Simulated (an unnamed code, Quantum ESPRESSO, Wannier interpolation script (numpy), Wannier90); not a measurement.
# 1 ML V on W(001), 1 substrate layers: anomalous Hall and Nernst conductivities from Wannier functions, part 2 of 3

How large a transverse current does the Berry curvature of 1 ML V on W(001), 1 substrate layers drive, and how does it follow the filling?

Quantum ESPRESSO and Wannier90; PBE, plane waves, spinors with spin–orbit coupling; Wannier interpolation.

So far. Step 2 (The state with spin–orbit coupling): The run ends ferrimagnetic; some typed moments changed sign, turned or fell under 0.15 μB.

## Step 7: Check of the interpolation

Level of this step: PBE plane-wave DFT on spinors with spin-orbit coupling, PseudoDojo norm-conserving fully relativistic potentials; Wannier interpolation (Wannier90).

Before any sum the model is held against the path.

w.win

```
(the same file with)
geninterp = true
```

On the command line:

```console
> OMP_NUM_THREADS=1 postw90.x w > geninterp.out
```

The program printed:

```text
[excerpt: banners, tables of k-points and intermediate centres left out]
                                    SYSTEM
                                    ------
                              Lattice Vectors (Ang)
                    a_1     3.164690   0.000000   0.000000
                    a_2     0.000000   3.164690   0.000000
                    a_3     0.000000   0.000000  15.529173
                   Unit Cell Volume:     155.52875  (Ang^3)
                        Reciprocal-Space Vectors (Ang^-1)
                    b_1     1.985403   0.000000   0.000000
                    b_2     0.000000   1.985403   0.000000
                    b_3     0.000000   0.000000   0.404605
 *----------------------------------------------------------------------------*
 |   Site       Fractional Coordinate          Cartesian Coordinate (Ang)     |
 +----------------------------------------------------------------------------+
 | w    1   0.00000   0.00000   0.45076   |    0.00000   0.00000   6.99999    |
 | v    1   0.50000   0.50000   0.54924   |    1.58234   1.58234   8.52918    |
 *----------------------------------------------------------------------------*
 *-------------------------------- POSTW90 -----------------------------------*
 |  Number of Wannier Functions               :                36             |
 |  Number of electrons per state             :                 1             |
 |  Scissor shift applied to conduction bands :             0.000             |
 |  Number of valence bands                   :       not defined             |
 |  Fermi energy (eV)                         :             0.000             |
 |  Output verbosity (1=low, 5=high)          :                 1             |
 |  Timing Level (1=low, 5=high)              :                 1             |
[... cut ...]
 *----------------------------------------------------------------------------*
 *----------------------------------------------------------------------------*
 *------------------------Generic Band Interpolation--------------------------*
 |  Compute Properties at given k-points      :                 T             |
 |  Calculate band gradients                  :                 F             |
 |  Write data into a single file             :                 T             |
 *----------------------------------------------------------------------------*
 *---------------------------------- K-MESH ----------------------------------*
 +----------------------------------------------------------------------------+
 |                    Distance to Nearest-Neighbour Shells                    |
 |                    ------------------------------------                    |
 |          Shell             Distance (Ang^-1)          Multiplicity         |
 |          -----             -----------------          ------------         |
 +----------------------------------------------------------------------------+
 | The b-vectors are chosen automatically                                     |
 | The following shells are used:                       1,  2                 |
 +----------------------------------------------------------------------------+
 |                        Shell   # Nearest-Neighbours                        |
 |                        -----   --------------------                        |
 |                          1               2                                 |
 |                          2               4                                 |
 +----------------------------------------------------------------------------+
 | Completeness relation is fully satisfied [Eq. (B1), PRB 56, 12847 (1997)]  |
 +----------------------------------------------------------------------------+
 |                  b_k Vectors (Ang^-1) and Weights (Ang^2)                  |
 |                  ----------------------------------------                  |
 |            No.         b_k(x)      b_k(y)      b_k(z)        w_b           |
 |            ---        --------------------------------     --------        |
 +----------------------------------------------------------------------------+
 |                           b_k Directions (Ang^-1)                          |
 |                           -----------------------                          |
 |            No.           x           y           z                         |
 |            ---        --------------------------------                     |
 +----------------------------------------------------------------------------+
 Reading restart information from file w.chk :
 written on   at 20:38:27 ... done
 *---------------------------------------------------------------------------*
 |                      Generic Band Interpolation routines                  |
 *---------------------------------------------------------------------------*
 |                                All done.                                  |
 *---------------------------------------------------------------------------*
 *===========================================================================*
 *===========================================================================*
 All done: postw90 exiting
```

Hardware: 1 MPI rank of Arm Neoverse V2, shared host.

Wannier model against the run's bands. Electronic bands along the path, in eV, zero at the Fermi level; # counts the bands kept:

| point | #8 | #9 | #10 | #11 | #12 | #13 | #14 | #15 |
| --- | --- | --- | --- | --- | --- | --- | --- | --- |
| Γ | -0.58 | -0.35 | -0.26 | 0.07 | 0.17 | 0.32 | 0.55 | 0.61 |
| halfway | -0.78 | -0.61 | -0.43 | -0.33 | 0.17 | 0.21 | 0.57 | 0.57 |
| X | -0.81 | -0.75 | -0.62 | -0.47 | -0.17 | 0.52 | 0.73 | 1.29 |
| halfway | -1.35 | -0.41 | -0.38 | 0.10 | 0.68 | 0.86 | 0.92 | 0.99 |
| M | -1.58 | 0.25 | 0.38 | 0.88 | 0.95 | 1.33 | 1.36 | 1.93 |
| halfway | -1.19 | -1.06 | -0.84 | -0.37 | -0.34 | 0.40 | 0.63 | 0.94 |
| Γ | -0.58 | -0.35 | -0.26 | 0.07 | 0.17 | 0.32 | 0.55 | 0.61 |

The same for DFT:

| point | #8 | #9 | #10 | #11 | #12 | #13 | #14 | #15 |
| --- | --- | --- | --- | --- | --- | --- | --- | --- |
| Γ | -0.58 | -0.35 | -0.26 | 0.07 | 0.17 | 0.32 | 0.55 | 0.61 |
| X | -0.81 | -0.75 | -0.62 | -0.47 | -0.17 | 0.52 | 0.73 | 1.29 |
| M | -1.58 | 0.25 | 0.38 | 0.88 | 0.95 | 1.33 | 1.36 | 1.93 |
| Γ | -0.58 | -0.35 | -0.26 | 0.07 | 0.17 | 0.32 | 0.55 | 0.61 |

Numbers from this step:

```
miss along the path near the Fermi energy, r.m.s.  : 0.0252 eV
miss along the path near the Fermi energy, largest : 0.1732 eV
```

## Step 8: Hall conductivity by postw90

postw90 sums the same curvature point by point at zero temperature, here on a coarse mesh as a check of size and sign.

w.win

```
(the same file with)
berry = true
berry_task = ahc
berry_kmesh = 48 48 1
berry_curv_adpt_kmesh = 3
berry_curv_adpt_kmesh_thresh = 50
fermi_energy_min = -0.1495
fermi_energy_max = 1.8505
fermi_energy_step = 0.1
```

On the command line:

```console
> OMP_NUM_THREADS=1 mpirun -n 2 postw90.x w > ahc.out
```

The program printed:

```text
[excerpt: banners, tables of k-points and intermediate centres left out]
                                    SYSTEM
                                    ------
                              Lattice Vectors (Ang)
                    a_1     3.164690   0.000000   0.000000
                    a_2     0.000000   3.164690   0.000000
                    a_3     0.000000   0.000000  15.529173
                   Unit Cell Volume:     155.52875  (Ang^3)
                        Reciprocal-Space Vectors (Ang^-1)
                    b_1     1.985403   0.000000   0.000000
                    b_2     0.000000   1.985403   0.000000
                    b_3     0.000000   0.000000   0.404605
 *----------------------------------------------------------------------------*
 |   Site       Fractional Coordinate          Cartesian Coordinate (Ang)     |
 +----------------------------------------------------------------------------+
 | w    1   0.00000   0.00000   0.45076   |    0.00000   0.00000   6.99999    |
 | v    1   0.50000   0.50000   0.54924   |    1.58234   1.58234   8.52918    |
 *----------------------------------------------------------------------------*
 *-------------------------------- POSTW90 -----------------------------------*
 |  Number of Wannier Functions               :                36             |
 |  Number of electrons per state             :                 1             |
 |  Scissor shift applied to conduction bands :             0.000             |
 |  Number of valence bands                   :       not defined             |
 |  Fermi energy     :      21 steps from   -0.149 to    1.851 eV             |
 |  Output verbosity (1=low, 5=high)          :                 1             |
 |  Timing Level (1=low, 5=high)              :                 1             |
[... cut ...]
 ==========     0.0000     0.0000   -12.9895
 Fermi energy (ev):    0.8505
  Points triggering refinement:    8( 0.35%)
 AHC (S/cm)       x          y          z
 ==========     0.0000     0.0000   157.1880
 Fermi energy (ev):    0.9505
  Points triggering refinement:   28( 1.22%)
 AHC (S/cm)       x          y          z
 ==========    -0.0000     0.0000   -54.1200
 Fermi energy (ev):    1.0505
  Points triggering refinement:   44( 1.91%)
 AHC (S/cm)       x          y          z
 ==========    -0.0000    -0.0000    -0.6546
 Fermi energy (ev):    1.1505
  Points triggering refinement:   44( 1.91%)
 AHC (S/cm)       x          y          z
 ==========     0.0000    -0.0000    56.8131
 Fermi energy (ev):    1.2505
  Points triggering refinement:   24( 1.04%)
 AHC (S/cm)       x          y          z
 ==========     0.0000     0.0000   177.4171
 Fermi energy (ev):    1.3505
  Points triggering refinement:   36( 1.56%)
 AHC (S/cm)       x          y          z
 ==========     0.0000     0.0000   524.9886
 Fermi energy (ev):    1.4505
  Points triggering refinement:    0( 0.00%)
 AHC (S/cm)       x          y          z
 ==========     0.0000     0.0000   289.1244
 Fermi energy (ev):    1.5505
  Points triggering refinement:   32( 1.39%)
 AHC (S/cm)       x          y          z
 ==========    -0.0000    -0.0000   182.9425
 Fermi energy (ev):    1.6505
  Points triggering refinement:   12( 0.52%)
 AHC (S/cm)       x          y          z
 ==========     0.0000     0.0000   -73.4461
 Fermi energy (ev):    1.7505
  Points triggering refinement:   68( 2.95%)
 AHC (S/cm)       x          y          z
 ==========     0.0000    -0.0000   372.6459
 Fermi energy (ev):    1.8505
  Points triggering refinement:   32( 1.39%)
 AHC (S/cm)       x          y          z
 ==========     0.0000     0.0000   -96.8298
 *===========================================================================*
 *===========================================================================*
 All done: postw90 exiting
```

T = 0 K, mesh [48, 48, 1]. Anomalous Hall conductivity, xy against shift of the Fermi energy, zero at the Fermi energy typed for the model:

| shift of the Fermi energy (eV) | anomalous Hall conductivity, xy (e²/h) |
| --- | --- |
| -1.000 | 0.408 |
| -0.900 | -1.24 |
| -0.800 | -1.41 |
| -0.700 | -0.804 |
| -0.600 | 0.855 |
| -0.500 | 1.13 |
| -0.400 | -1.35 |
| -0.300 | -0.807 |
| -0.200 | 0.267 |
| -0.100 | -0.052 |
| 0.000 | 0.63 |
| 0.100 | -0.217 |
| 0.200 | -0.003 |
| 0.300 | 0.228 |
| 0.400 | 0.711 |
| 0.500 | 2.10 |
| 0.600 | 1.16 |
| 0.700 | 0.733 |
| 0.800 | -0.294 |
| 0.900 | 1.49 |
| 1.000 | -0.388 |

The scan is centred on the Fermi energy typed for the model. At zero temperature and on this coarse mesh it is a rough check: at zero shift it gives 0.630 against -0.144 from the script's dense sum, whose Fermi energy is moved by -48 meV, the other sign, so this small value isn't confirmed.

(Continued in part 3 of 3.)

[Logs and program files are shortened in this print: banners, set-up blocks, solver, clock and traceback lines can be left out without a mark of their own.]

[Logs are printed without paths, hosts, clocks, repeated set-up lines and the standing remarks that a program may print on its own settings, such as how far it seeks lower states.]

[Hosts, paths, dates, database ids (printed as entryN), source tags and the programs' standing remarks are cut or masked in the printed files.]

[Where a cell is said to come from a database of computed structures, the database is the Materials Project.]

[Lattice constants of own cells that a recipe calls measured were typed without a cited source.]

[This study's Quantum ESPRESSO runs used version 7.5.]
